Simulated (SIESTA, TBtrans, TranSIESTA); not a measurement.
# Transport through 1 layer of CaO(001) between Ta(100) leads, first of a series

How does the conductance change along a series of junctions, the first being 1 layer of CaO(001) between Ta(100) leads? The current runs along the third cell vector; the first and last atoms are layers of the leads.

Program: SIESTA 5.4.2, TranSIESTA 5.4.2 and TBtrans 5.4.2. Level of theory: PBEsol, numerical atomic orbitals (DZP), PseudoDojo norm-conserving files converted to PSML; Green functions with half-infinite leads, in the first sound run; inputs show where later runs differ. Results are calculated unless marked as measured.

**1. Starting point**

The cell holds 15 atoms: 13 Ta, 1 O and 1 Ca. Cell: a = 3.320 Å, b = 3.320 Å, c = 24.320 Å, α = 90.0°, β = 90.0°, γ = 90.0°. Regions: left electrode layer, 4 atoms (4 Ta); scattering region, 7 atoms (5 Ta, 1 O and 1 Ca); right electrode layer, 4 atoms (4 Ta). The structure's axis is c.

Coordinates:

```xyz
15
Lattice="3.3200 0.0000 0.0000 0.0000 3.3200 0.0000 0.0000 0.0000 24.3200" Properties=species:S:1:pos:R:3 pbc="T T T"
Ta    0.0000    0.0000    0.8300
Ta    1.6600    1.6600    2.4900
Ta    0.0000    0.0000    4.1500
Ta    1.6600    1.6600    5.8100
Ta    0.0000    0.0000    7.4700
Ta    1.6600    1.6600    9.1300
O     1.6600    1.6600   11.3300
Ca    0.0000    0.0000   11.3300
Ta    1.6600    1.6600   13.5300
Ta    0.0000    0.0000   15.1900
Ta    1.6600    1.6600   16.8500
Ta    0.0000    0.0000   18.5100
Ta    1.6600    1.6600   20.1700
Ta    0.0000    0.0000   21.8300
Ta    1.6600    1.6600   23.4900
```

**2. One principal layer of the lead**

First the electrode alone: a periodic run of one principal layer, saved for the self-energies. Its Fermi level is the reference for all that follows.

Contents of ELEC.fdf:

```
SystemLabel ELEC
NumberOfAtoms 4
NumberOfSpecies 3
%block ChemicalSpeciesLabel
  1 73 Ta
  2 8 O
  3 20 Ca
%endblock ChemicalSpeciesLabel
LatticeConstant 1.0 Ang
%block LatticeVectors
  3.320000 0.000000 0.000000
  0.000000 3.320000 0.000000
  0.000000 0.000000 6.640000
%endblock LatticeVectors
AtomicCoordinatesFormat Ang
%block AtomicCoordinatesAndAtomicSpecies
  0.000000 0.000000 0.830000 1
  1.660000 1.660000 2.490000 1
  0.000000 0.000000 4.150000 1
  1.660000 1.660000 5.810000 1
%endblock AtomicCoordinatesAndAtomicSpecies
XC.Functional GGA
XC.Authors PBEsol
PAO.BasisSize DZP
PAO.EnergyShift 0.01 Ry
PAO.SplitNorm 0.15
Mesh.Cutoff 300 Ry
ElectronicTemperature 300 K
Spin non-polarized
MaxSCFIterations 200
SCF.MustConverge true
SCF.DM.Tolerance 0.0001
SCF.H.Tolerance 0.001 eV
SCF.Mixer.Method Pulay
SCF.Mixer.Weight 0.05
SCF.Mixer.History 10
WriteMullikenPop 1
%block kgrid.MonkhorstPack
  8 0 0 0.0
  0 8 0 0.0
  0 0 14 0.0
%endblock kgrid.MonkhorstPack
Diag.ParallelOverK true
TS.HS.Save true
TS.DE.Save true
```

On the command line:

```
$ OMP_NUM_THREADS=1 mpirun -n 4 siesta ELEC.fdf > s0.lead.out
```

Log:

```text
[set-up: chosen lines alone; mixer, timer, moment and ruler lines and repeats of a warning are left out throughout]
                           *  WELCOME TO SIESTA  *
reinit: Reading from file ELEC.fdf
reinit: System Label: ELEC
Semicore shell(s) with  8 electrons included in the valence for Ta
Semicore shell(s) with  8 electrons included in the valence for Ca
%block PAO.Basis                 # Define Basis set
# WARNING: This information might be incomplete!
Ta                    5                    # Species label, number of l-shells
 n=5   0   1                         # n, l, Nzeta
   2.856
   1.000
 n=6   0   2                         # n, l, Nzeta
   6.735      4.992
   1.000      1.000
 n=5   1   1                         # n, l, Nzeta
   3.407
   1.000
 n=6   1   1                         # n, l, Nzeta
   6.735
   1.000
 n=5   2   2                         # n, l, Nzeta
   6.033      4.223
   1.000      1.000
O                     2                    # Species label, number of l-shells
 n=2   0   2                         # n, l, Nzeta
   3.540      2.304
   1.000      1.000
 n=2   1   2 P   1                   # n, l, Nzeta, Polarization, NzetaPol
   4.291      2.777
   1.000      1.000
Ca                    4                    # Species label, number of l-shells
 n=3   0   1                         # n, l, Nzeta
   3.189
   1.000
 n=4   0   2                         # n, l, Nzeta
   8.378      6.374
   1.000      1.000
 n=3   1   1                         # n, l, Nzeta
   3.633
   1.000
 n=4   1   1                         # n, l, Nzeta
   8.378
   1.000
%endblock PAO.Basis
siesta: System type = bulk
initatomlists: Number of atoms, orbitals, and projectors:      4    76   128
redata: Spin configuration                          = none
redata: Mesh Cutoff                                 =   300.0000 Ry
redata: Max. number of SCF Iter                     =      200
Total number of electrons:    52.000000
siesta: k-grid: Number of k-points = 488
Attempting to read DM from file... Failed...
InitMesh: MESH = 36 x 36 x 72 = 93312
InitMesh: Mesh cutoff (required, used) =   300.000   324.961 Ry
[...]
iscf     Eharris(eV)        E_KS(eV)     FreeEng(eV)     dDmax    Ef(eV) dHmax(eV)
   scf:    1    -7078.108867    -7078.435936    -7078.445437  0.645164 -2.947488  5.323236
   scf:    2    -7079.106678    -7078.773633    -7078.783212  0.019472 -2.994668  4.920376
   scf:    3    -7082.004655    -7080.752541    -7080.764488  0.193125 -3.663288  0.041736
   scf:    4    -7080.753683    -7080.753207    -7080.765191  0.002700 -3.652145  0.042700
   scf:    5    -7080.754102    -7080.753685    -7080.765717  0.007453 -3.656909  0.009727
   scf:    6    -7080.753697    -7080.753691    -7080.765722  0.000229 -3.657413  0.007834
   scf:    7    -7080.753695    -7080.753694    -7080.765724  0.000980 -3.660703  0.002870
mix: Pulay -- inversion failed, > SVD [rank/size] 3 / 6
   scf:    8    -7080.753695    -7080.753695    -7080.765725  0.000197 -3.659960  0.000415
   scf:    9    -7080.753695    -7080.753695    -7080.765725  0.000018 -3.659887  0.000160
SCF Convergence by DM+H criterion
max |DM_out - DM_in|         :     0.0000183114
max |H_out - H_in|      (eV) :     0.0001598348
SCF cycle converged after 9 iterations
[...]
siesta: E_KS(eV) =            -7080.7537
[...]
Max    0.000000    constrained
[...]
siesta: Final energy (eV):
siesta:  Band Struct. =   -1577.533813
siesta:       Kinetic =    1858.868605
siesta:       Hartree =     801.841602
siesta:         Edftu =       0.000000
siesta:       Eso     =       0.000000
siesta:    Ext. field =       0.000000
siesta:         Exch. =   -1478.306278
siesta:         Corr. =    -118.998045
siesta:     Bulk bias =       0.000000
siesta:   Exch.-corr. =   -1597.304323
siesta:  Ion-electron =   -3934.379509
siesta:       Ion-ion =   -4209.780069
siesta:       Ekinion =       0.000000
siesta: D3 dispersion =       0.000000
siesta:         Total =   -7080.753695
siesta:         Fermi =      -3.659887
[...]
WARNING: BASIS_ENTHALPY and BASIS_HARRIS_ENTHALPY files are deprecated. They will be removed in future releases.
[...]
Mulliken Atomic Populations:
Atom #   charge [q] valence [e]  Species
     1    -0.000000   13.000000  Ta
     2    -0.000000   13.000000  Ta
     3     0.000000   13.000000  Ta
     4     0.000000   13.000000  Ta
--------------------
 Total    -0.000000
[...]
Job completed
Job completed
```

The job ended after 15 s (4 MPI ranks of Arm Neoverse V1, shared host; peak memory 0.75 GiB).

This step gave:

```yaml
free_energy: -7080.7657 eV
fermi_energy: -3.660 eV
orbitals: 76
largest_coupling_past_the_next_principal_layer: 0 eV
```

SIESTA lists orbital radii in bohr. The longest on the lead's atoms, 6.74 bohr, is 3.56 Å, so two such orbitals overlap up to 7.13 Å; the nearest atoms of layers two apart are 8.63 Å apart. The projectors of the pseudopotentials let the Hamiltonian reach a little farther than the overlap.

The open system couples each principal layer to its neighbours alone. The stored Hamiltonian has no element past the next layer.

(Continued in part 2 of 5.)

[Logs are printed without paths, hosts, clocks, repeated set-up lines and the standing remarks that a program may print on its own settings, such as how far it seeks lower states.]

[Hosts, paths, dates, database ids (printed as entryN), source tags and the programs' standing remarks are cut or masked in the printed files.]

[The hand estimate by Mott's formula is printed only where it lies within 25 % of the full integral.]
